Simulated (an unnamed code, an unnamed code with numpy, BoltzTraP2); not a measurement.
# Band extrema and thermoelectric coefficients of Ca2TeS (invented, started as alpha-NaFeO2), part 2 of 3

How do electrons and holes move in Ca2TeS (invented, started as alpha-NaFeO2)? Find the band edges, their curvature and the transport coefficients against doping.

unnamed code; DFT PBEsol, scalar-relativistic, plane waves, PAW.

So far, gap on the ground-state mesh (eV): step 2 (a first look on a coarse mesh) 1.73; step 3 (relaxing cell and atoms) 1.16; step 4 (relaxing cell and atoms, k-mesh 9×9×9, smearing width 0.02 eV) 1.20. The relaxed cell has a = 4.200, c = 20.803 Å (conventional setting).

## (6) Band mesh and path

A mesh of 18×18×18 points at fixed density shows where the extrema lie and feeds the interpolation.

File input.yaml:

```yaml
crystal:
  lattice:
    - [2.099794409, 1.2123168673, 6.9344910641]
    - [-2.099794409, 1.2123168673, 6.9344910641]
    - [0.0, -2.4246337345, 6.9344910641]
  atoms:
    - { symbol: S, position: [1.0, 0.0, 0.0] }
    - { symbol: Te, position: [0.5, 0.5, 0.5] }
    - { symbol: Ca, position: [0.2585886154, 0.2585886154, 0.2585886154] }
    - { symbol: Ca, position: [0.7414113846, 0.7414113846, 0.7414113846] }
kpoints:
  mp_grid: { grid: [9, 9, 9] }
  band_path:
    path:
      - [[0.0, 0.0, 0.0], [0.5, 0.5, 0.5], [0.81295767, 0.18704233, 0.5]]
      - [[0.5, -0.18704233, 0.18704233], [0.5, 0.0, 0.0], [0.0, 0.0, 0.0], [0.34352117, -0.34352117, 0.0]]
      - [[0.65647883, 0.0, 0.34352117], [0.5, 0.0, 0.5], [0.0, 0.0, 0.0]]
    npoints: 8
hamiltonian:
  xc: pbesol
scf:
  occupations: { method: gaussian, width: 0.01 }
  n_extra_bands: 10
output:
  eigenvalues: true
  boltztrap: { nscf_kmesh: [18, 18, 18] }
checkpoint:
  read: start.run
  write: ck
  compress: false
  write_wavefunctions: false
  write_every: 100000
```

Command:

```bash
> dft run input.yaml --threads 2 --pin off --max-ram 5120MiB --backend cpu --events-out ev --progress --plain --runs-dir out
```

Numbers of over 12 decimals in the logs are rounded to 6 here.

What it wrote:

```text
Warning: checkpoint.read: basis.xc_grid differs: saved 2, current 1 (points along each axis for each point of the dense box; where the key is left out runs that use forces, runs that use the stress, dielectric runs by a finite field, finite-displacement phonons, runs of phonons.displacement_patterns under a GGA or a meta-GGA, phonons by method: dfpt, dielectric runs by the response, runs on support functions, runs on [...]
[...]
Crystal: 4 atoms, lattice volume = 105.915 Å³
Basis set: ecut = 420 eV, 2045 PW (Γ), FFT grids on a1−a3, a2−a3, a3
Bands: 31, of which v1, the nominal top of the filled ones, is band 21 counted from 1 (20 counted from 0)
Symmetry: 12 space group operations
[...]
k-points: 85 of 729
[...]
SCF iter   3: F=-11381.435243 eV  HF=-11381.435243 eV  |F-HF|=5.86e-10  |Δ(HF+E_count)|=  5.09e-10  Δρ=7.32e-7  dr2=7.24e-10  ethr=5.55e-12  ⟨swp⟩=1.0  Hψ=5853  notcnv=0
SCF 1 converged in 3 iterations: F = -11381.435243 eV  dr2 = 7.24e-10
[...]
NSCF: frozen V_eff on 59 k-points
[...]
SCF converged after 3 iterations
Free energy (F): -11381.435243 eV
[...]
Internal energy: -11381.435243 eV  (E = F + TS)
E sigma→0 (E₀):  -11381.435243 eV
Fermi energy:    8.153453 eV
[...]
--- Band table (eV; the first three rows and the last of 85) ---
  k-point 0: bands = [... 17 lower, 5.3448, 6.9008, 7.5534, 7.5534, 10.1120, 10.4263, 10.4263, 10.5167, ... 6 higher]
  k-point 1: bands = [... 17 lower, 5.3334, 6.6984, 6.9429, 7.3835, 10.3083, 10.3828, 10.7096, 10.7723, ... 6 higher]
  k-point 2: bands = [... 17 lower, 5.3003, 5.8303, 6.3868, 7.0503, 10.0487, 10.8478, 11.1764, 11.2528, ... 6 higher]
  k-point 84: bands = [... 17 lower, 5.4172, 5.6744, 6.8269, 7.1423, 10.1809, 10.6056, 10.9387, 11.3306, ... 6 higher]
```

Run time: 34 s. Hardware: 2 threads of Arm Neoverse V1, shared host; peak memory 0.96 GiB; 67 s of CPU time.

Electronic bands along the path, in eV, zero at the Fermi level of the run; v1 is the highest filled band, c1 the lowest empty one:

```tsv
point	v4	v3	v2	v1	c1	c2	c3	c4
Γ	-2.81	-1.25	-0.60	-0.60	1.96	2.27	2.27	2.36
halfway	-2.76	-2.02	-0.77	-0.77	2.28	2.46	2.46	2.47
T	-2.71	-2.71	-0.94	-0.94	2.26	2.49	2.74	2.74
halfway	-2.93	-2.21	-2.18	-1.53	1.70	2.05	3.28	3.44
H2	-3.40	-2.87	-2.54	-2.27	2.23	2.60	3.48	3.73
jump to H0	-3.40	-2.87	-2.54	-2.27	2.23	2.60	3.48	3.73
halfway	-3.18	-3.16	-2.49	-2.19	2.27	3.05	3.37	3.45
L	-3.14	-2.94	-2.60	-1.56	1.65	2.28	4.01	4.14
halfway	-2.86	-2.56	-1.87	-1.18	1.84	2.77	3.12	3.22
Γ	-2.81	-1.25	-0.60	-0.60	1.96	2.27	2.27	2.36
halfway	-3.01	-2.77	-2.06	-1.59	2.43	2.63	2.99	3.36
S0	-3.43	-2.91	-2.56	-2.29	2.26	2.92	3.09	3.84
jump to S2	-3.43	-2.91	-2.56	-2.29	2.26	2.92	3.09	3.84
halfway	-3.22	-2.55	-2.17	-2.13	1.17	2.98	3.67	3.90
F	-2.94	-2.56	-2.06	-1.54	0.56	2.95	3.61	3.63
halfway	-2.84	-2.55	-1.90	-1.24	1.79	2.49	3.02	3.05
Γ	-2.81	-1.25	-0.60	-0.60	1.96	2.27	2.27	2.36
```

On this path the gap is indirect, 1.16 eV, with the valence top at Γ and the conduction bottom at F. The least direct gap is 2.10 eV.

## (7) Curvature at the band edges

The curvature is taken from levels at small steps around each extremum, in 13 directions and at two step lengths.

input.yaml, the sections that differ from step 6:

```yaml
kpoints:
  mp_grid: { grid: [9, 9, 9] }
output:
  eigenvalues: true
  eigenstates:
    kpoints:
      - [0.0, -0.5, -0.5]
      - [0.002673541, -0.502673541, -0.5]
      - [0.00154357, -0.49845643, -0.50308714]
      - [0.008829268, -0.491170732, -0.491170732]
      - [0.002981948, -0.500799011, -0.502182937]
      - [0.000799011, -0.502981948, -0.497817063]
      - [0.008133715, -0.495647244, -0.493756765]
      - [-0.004352756, -0.508133715, -0.506243235]
      [... 98 more points cut here ...]
# crystal, hamiltonian, scf, checkpoint: as in step 6
```

What it wrote:

```text
[...]
Crystal: 4 atoms, lattice volume = 105.915 Å³
Basis set: ecut = 420 eV, 2045 PW (Γ), FFT grids on a1−a3, a2−a3, a3
Bands: 31, of which v1, the nominal top of the filled ones, is band 21 counted from 1 (20 counted from 0)
Symmetry: 12 space group operations
[...]
k-points: 85 of 729
[...]
SCF iter   3: F=-11381.435243 eV  HF=-11381.435243 eV  |F-HF|=5.86e-10  |Δ(HF+E_count)|=  5.09e-10  Δρ=7.32e-7  dr2=7.24e-10  ethr=5.55e-12  ⟨swp⟩=1.0  Hψ=5853  notcnv=0
SCF 1 converged in 3 iterations: F = -11381.435243 eV  dr2 = 7.24e-10
[...]
SCF converged after 3 iterations
Free energy (F): -11381.435243 eV
[...]
Internal energy: -11381.435243 eV  (E = F + TS)
E sigma→0 (E₀):  -11381.435243 eV
Fermi energy:    8.153453 eV
[...]
--- Band table (eV; the first three rows and the last of 85) ---
  k-point 0: bands = [... 17 lower, 5.3448, 6.9008, 7.5534, 7.5534, 10.1120, 10.4263, 10.4263, 10.5167, ... 6 higher]
  k-point 1: bands = [... 17 lower, 5.3334, 6.6984, 6.9429, 7.3835, 10.3083, 10.3828, 10.7096, 10.7723, ... 6 higher]
  k-point 2: bands = [... 17 lower, 5.3003, 5.8303, 6.3868, 7.0503, 10.0487, 10.8478, 11.1764, 11.2528, ... 6 higher]
  k-point 84: bands = [... 17 lower, 5.4172, 5.6744, 6.8269, 7.1423, 10.1809, 10.6056, 10.9387, 11.3306, ... 6 higher]
```

It took 11 s on 2 threads; peak memory 0.49 GiB.

Numbers from this step:

```yaml
gap: 1.163 eV
least_direct_gap_at_the_extrema: 2.105 eV
```

Principal masses from central differences at 0.008 and 0.03 1/Å; none where several bands meet, where no mass tensor could be fitted or where the gap at the point is too small for a parabola. Band extrema:

```tsv
band	point	k1	k2	k3	valleys in the zone	degeneracy	E - E_VBM (eV)	direct gap there (eV)	m1 (m_e)	m2 (m_e)	m3 (m_e)	DOS mass of one valley (m_e)	conductivity mass (m_e)	non-parabolicity (1/eV)
conduction	F	0	-0.5	-0.5	3	1	1.163	2.105	0.253	0.283	1.42	0.467	0.366	-
valence	Γ	0	0	0	1	2	0	2.559	-	-	-	-	-	-
```

Cartesian directions of the cell. Directional masses, by row:

```tsv
band	point	branch from the edge	offset from the edge (eV)	m along 100 (m_e)	m along 010 (m_e)	m along 001 (m_e)	m along 110 (m_e)	m along 101 (m_e)	m along 011 (m_e)	m along 111 (m_e)
conduction	F	1	0	0.45	0.296	0.386	0.556	0.799	0.431	1.18
valence	Γ	1	0	0.714	0.715	0.878	0.715	0.795	0.704	0.829
valence	Γ	2	0	0.175	0.175	0.878	0.175	0.29	0.305	0.232
```

Band alignment, in eV, zero at the valence-band maximum:

```tsv
	energy (eV)
conduction F	1.16
valence Γ	0.00
valence Γ	0.00
```

The refined gap is 1.163 eV, 37 meV under the value on the ground-state mesh, which misses an extremum. Spin–orbit coupling is left out, and with these heavy atoms it can move the edges and change the masses.

## (8) Boltzmann transport at constant relaxation time

Boltzmann transport with one relaxation time: doping only moves the chemical potential, and τ drops out of the Seebeck and Hall coefficients.

This step: DFT PBEsol, scalar-relativistic, plane waves, PAW (unnamed code with numpy post-processing).

Numbers from this step:

```yaml
hole_density_of_states_mass_at_300_k: 0.939 m_e, all valleys
electron_density_of_states_mass_at_300_k: 0.996 m_e, all valleys; rough where light
gap_used: 1.163 eV
```

Rigid bands, constant relaxation time; rows that the mesh does not resolve are left out; y agrees with x. Transport, by row, the first 40 of 48 rows:

```tsv
T (K)	doping (cm^-3, + holes)	mu - E_VBM (eV)	S x (uV/K)	S z (uV/K)	sigma/tau x (1/(Ω m s))	sigma/tau z (1/(Ω m s))	kappa_e/tau x (W/(m K s))	kappa_e/tau z (W/(m K s))	S² sigma/tau x (W/(m K² s))	S² sigma/tau z (W/(m K² s))	R_H, B along z (cm³/C)	Lorenz number (1e-8 V²/K²)	conductivity mass (m_e)	minority/majority carriers	mean S with tau ~ 1/DOS (uV/K)
300	-1.00e21	1.503	-30.8	-30.9	6.28e19	5.95e19	4.50e14	4.27e14	5.97e10	5.70e10	-0.0053	2.39	0.457	1.30e-27	-16
300	-3.00e20	1.32	-65	-65.5	2.09e19	1.97e19	1.42e14	1.34e14	8.82e10	8.44e10	-0.0175	2.27	0.413	5.00e-24	-40.5
300	-1.00e20	1.234	-119.8	-121	7.34e18	6.85e18	4.59e13	4.29e13	1.05e11	1.00e11	-0.0523	2.09	0.393	4.30e-22	-84.8
300	-3.00e19	1.179	-203.7	-205.3	2.27e18	2.10e18	1.31e13	1.22e13	9.42e10	8.85e10	-0.174	1.93	0.382	1.20e-20	-161.7
300	-1.00e19	1.144	-291.9	-293.7	7.64e17	7.04e17	4.27e12	3.97e12	6.51e10	6.07e10	-0.52	1.87	0.379	1.40e-19	-247.3
300	-3.00e18	1.11	-393.4	-395.1	2.30e17	2.12e17	1.27e12	1.18e12	3.56e10	3.31e10	-1.73	1.84	0.377	1.70e-18	-347.7
300	-1.00e18	1.081	-487.4	-489.1	7.68e16	7.07e16	4.22e11	3.91e11	1.82e10	1.69e10	-5.19	1.83	0.377	1.60e-17	-441.3
300	-1.00e17	1.021	-685.5	-687.3	7.68e15	7.07e15	4.21e10	3.91e10	3.61e9	3.34e9	-51.9	1.83	0.377	1.60e-15	-639.3
300	1.00e17	0.1404	685	677.1	5.83e15	2.73e15	3.28e10	1.42e10	2.73e9	1.25e9	97.3	1.85	0.588	1.60e-15	629.2
300	1.00e18	0.0805	486.9	479	5.82e16	2.73e16	3.28e11	1.42e11	1.38e10	6.27e9	9.72	1.85	0.588	1.60e-17	431.3
300	3.00e18	0.0513	393	385.1	1.74e17	8.17e16	9.87e11	4.25e11	2.70e10	1.21e10	3.24	1.86	0.589	1.70e-18	337.9
300	1.00e19	0.0176	292	283.9	5.79e17	2.70e17	3.31e12	1.42e12	4.94e10	2.18e10	0.97	1.88	0.592	1.40e-19	238.2
300	3.00e19	-0.0181	204.5	196	1.72e18	7.91e17	1.01e13	4.31e12	7.19e10	3.04e10	0.322	1.94	0.6	1.20e-20	153.8
300	1.00e20	-0.0722	122	112.2	5.54e18	2.44e18	3.50e13	1.43e13	8.24e10	3.07e10	0.0955	2.08	0.626	4.30e-22	77.4
300	3.00e20	-0.1532	69.2	56	1.53e19	6.06e18	1.05e14	3.85e13	7.32e10	1.90e10	0.0315	2.27	0.692	6.30e-24	30.1
300	1.00e21	-0.2982	40.9	5.7	4.25e19	1.13e19	3.08e14	7.00e13	7.10e10	3.67e8	0.00946	2.37	0.877	6.90e-27	0.8
600	-1.00e21	1.496	-60.6	-60.9	6.20e19	5.88e19	8.44e14	8.01e14	2.28e11	2.18e11	-0.00532	2.27	0.462	1.90e-14	-33.1
600	-3.00e20	1.306	-119.2	-119.9	2.04e19	1.92e19	2.54e14	2.39e14	2.90e11	2.77e11	-0.0176	2.07	0.422	2.60e-12	-81.5
600	-1.00e20	1.205	-194.4	-195.5	7.07e18	6.63e18	8.20e13	7.70e13	2.67e11	2.54e11	-0.0526	1.93	0.407	5.40e-11	-150
600	-3.00e19	1.126	-290	-291.4	2.16e18	2.02e18	2.41e13	2.26e13	1.82e11	1.71e11	-0.175	1.86	0.4	8.30e-10	-242.4
600	-1.00e19	1.064	-382.2	-383.7	7.24e17	6.75e17	7.99e12	7.48e12	1.06e11	9.94e10	-0.525	1.84	0.398	8.20e-9	-333.5
600	-3.00e18	1	-485.1	-486.6	2.18e17	2.03e17	2.39e12	2.24e12	5.12e10	4.80e10	-1.75	1.83	0.398	9.50e-8	-436
600	-1.00e18	0.9428	-579.5	-581	7.25e16	6.76e16	7.96e11	7.45e11	2.44e10	2.28e10	-5.25	1.83	0.397	8.60e-7	-530.3
600	-1.00e17	0.8235	-777.7	-779.2	7.26e15	6.77e15	8.11e10	7.51e10	4.39e9	4.11e9	-52.5	1.86	0.397	8.60e-5	-728.4
600	1.00e17	0.3398	784.5	762.4	5.35e15	2.26e15	6.38e10	2.12e10	3.29e9	1.31e9	96.4	1.91	0.653	8.60e-5	718.4
600	1.00e18	0.2205	586.5	564.7	5.35e16	2.25e16	6.17e11	1.92e11	1.84e10	7.19e9	9.65	1.84	0.653	8.60e-7	520.4
600	3.00e18	0.1633	492.2	470.3	1.60e17	6.75e16	1.85e12	5.76e11	3.88e10	1.49e10	3.22	1.84	0.654	9.50e-8	426.1
600	1.00e19	0.0994	389.4	367.3	5.33e17	2.24e17	6.18e12	1.91e12	8.08e10	3.02e10	0.964	1.85	0.656	8.30e-9	323.6
600	3.00e19	0.0381	297.7	274.8	1.59e18	6.58e17	1.86e13	5.69e12	1.41e11	4.97e10	0.321	1.87	0.662	8.40e-10	232.3
600	1.00e20	-0.039	203.4	178	5.15e18	2.06e18	6.26e13	1.83e13	2.13e11	6.52e10	0.0959	1.93	0.684	5.70e-11	139.1
600	3.00e20	-0.1325	131.5	98.3	1.45e19	5.20e18	1.87e14	4.80e13	2.50e11	5.03e10	0.0318	2.06	0.742	3.10e-12	67.7
600	1.00e21	-0.2839	78.3	18.7	4.13e19	9.88e18	5.59e14	9.66e13	2.53e11	3.46e9	0.00949	2.19	0.915	5.00e-14	19.9
900	-1.00e21	1.484	-88.1	-88.5	6.08e19	5.77e19	1.17e15	1.11e15	4.72e11	4.52e11	-0.00534	2.14	0.471	7.20e-10	-51.3
900	-3.00e20	1.28	-160.9	-161.6	1.98e19	1.87e19	3.49e14	3.30e14	5.13e11	4.89e11	-0.0177	1.96	0.435	3.30e-8	-116.2
900	-1.00e20	1.159	-243.8	-244.9	6.81e18	6.41e18	1.15e14	1.08e14	4.05e11	3.84e11	-0.0529	1.87	0.422	4.70e-7	-195.1
900	-3.00e19	1.052	-343	-344.2	2.07e18	1.94e18	3.41e13	3.20e13	2.43e11	2.30e11	-0.176	1.83	0.417	6.30e-6	-292.4
900	-1.00e19	0.9634	-436.2	-437.5	6.92e17	6.49e17	1.14e13	1.07e13	1.32e11	1.24e11	-0.528	1.83	0.416	5.90e-5	-385.1
900	-3.00e18	0.8687	-538.7	-540.4	2.08e17	1.95e17	3.66e12	3.28e12	6.04e10	5.70e10	-1.76	1.93	0.415	6.70e-4	-487.6
900	-1.00e18	0.7835	-626.4	-632.1	7.00e16	6.55e16	1.92e12	1.34e12	2.75e10	2.62e10	-5.18	2.81	0.414	0.006	-577.4
900	-1.00e17	0.6318	-502.7	-675.9	1.20e16	1.00e16	4.78e12	1.95e12	3.02e9	4.58e9	-18.5	37.7	-	0.3	-539.8
```

Mean of the diagonal. Seebeck coefficient against p-type doping:

```tsv
p-type doping (cm^-3)	300 K (μV/K)	600 K (μV/K)	900 K (μV/K)
1.0e17	682	777	169
1.0e18	484	579	615
3.0e18	390	485	540
1.0e19	289	382	439
3.0e19	202	290	346
1.0e20	119	195	247
3.0e20	64.8	120	164
1.0e21	29.1	58.4	87
```

The density of states has structure finer than the step of the table below, so its rows give means over 0.2 eV, whole bins alone (the curve runs from -1.5 to 2.66 eV). Peaks (eV: height): -0.96: 3.49.

Density of states against energy, zero at the valence-band maximum; means over each step:

```tsv
energy (eV)	density of states (states/eV/cell)
-1.4	3.12
-1.2	2.27
-1.0	2.67
-0.8	1.88
-0.6	1.30
-0.4	1.02
-0.2	0.441
0.0	0.0733
0.2	0
0.4	0
0.6	0
0.8	0
1.0	0
1.2	0.123
1.4	0.394
1.6	0.607
1.8	0.837
2.0	1.10
2.2	1.55
2.4	1.72
```

The hot, lightly doped rows show conduction by both carriers. Its onset is set by the gap, which a semilocal level does not get right.

Settings: bands on 18×18×18 points, 3243 star functions (5 a point), sums on 120×120×120; no shift of the gap.

The thermal density-of-states mass of electrons, 1.00 mₑ, agrees with 0.97 mₑ from the curvature and the valley count.

## (9) BoltzTraP2

A public code on the same bands checks the own sums.

This step: DFT PBEsol, scalar-relativistic, plane waves, PAW; rigid bands, constant relaxation time (BoltzTraP2 26.3.1).

Command:

```bash
> btp2 -vv -n 2 interpolate -m 3 -e -0.1 -E 0.1 boltztrap.boltztrap
> btp2 -vv -n 2 integrate interpolation.bt2 300:801:250
```

What it wrote:

```text
[... loader messages cut ...]
INFO    │ successfully loaded a VASP calculation
INFO    │ Fermi energy: 0.298962
INFO    │ Number of independent second-order linear response tensors: 2
INFO    │ Nvalence (before BANDANA) = 42.0
INFO    │ BANDANA output
INFO    │ 16 0.156953 0.199713 True
INFO    │ 17 0.171040 0.200199 True
INFO    │ 18 0.182476 0.253600 True
INFO    │ 19 0.204206 0.277583 True
INFO    │ 20 0.212093 0.277583 True
INFO    │ 21 0.320342 0.399894 True
INFO    │ 22 0.374591 0.418439 True
INFO    │ 23 0.383159 0.447118 True
INFO    │ 24 0.386427 0.451763 True
INFO    │ Nvalence (after BANDANA chops off low and high lying bands) = 10.0
INFO    │ there are 580 irreducible k points in the input
INFO    │ 1740 irreducible k points have been requested
INFO    │ 12 unique rotations
INFO    │ 20880 total k points in the sphere
INFO    │ 1856 irreducible k points have been generated
INFO    │ the interpolation took 0.792 s
INFO    │ about to save the results to <dir>
INFO    │ saving the results took 0.099 s
INFO    │ successfully loaded a BT2 calculation
INFO    │ Fermi energy: 0.298962
INFO    │ sucessfully loaded interpolation.bt2
INFO    │ rebuilding the bands took 0.5 s
INFO    │ computing the DOS took 0.413 s
INFO    │ smoothing the DOS took 0.000716 s
INFO    │ Temperatures: [300. 550. 800.]
INFO    │ Fermi level from DFT: 0.298962
INFO    │ Refined Fermi level: 0.299033
INFO    │ Intrinsic chemical potential for each T: [0.29903328 0.29903328 0.29903328]
INFO    │ Chemical potentials: [0.18044475 0.1809191  0.18139346 0.18186781 0.18234216 0.18281652
INFO    │  ...
INFO    │ computing the FD moments took 0.166 s
INFO    │ trace output file: interpolation.trace
INFO    │ conductivity/seebeck output file: interpolation.condtens
INFO    │ Hall coefficient output file: interpolation.halltens
INFO    │ JSON output file: interpolation.btj
```

The job ended after 5.9 s (2 threads; peak memory 0.96 GiB).

(Part 2 of 3 ends here.)

[Launcher and loader lines and one remark on files are left out of these logs.]

[Logs are printed without paths, hosts, clocks, repeated set-up lines and the standing remarks that a program may print on its own settings, such as how far it seeks lower states.]

[Hosts, paths, dates, database ids (printed as entryN), source tags and the programs' standing remarks are cut or masked in the printed files.]
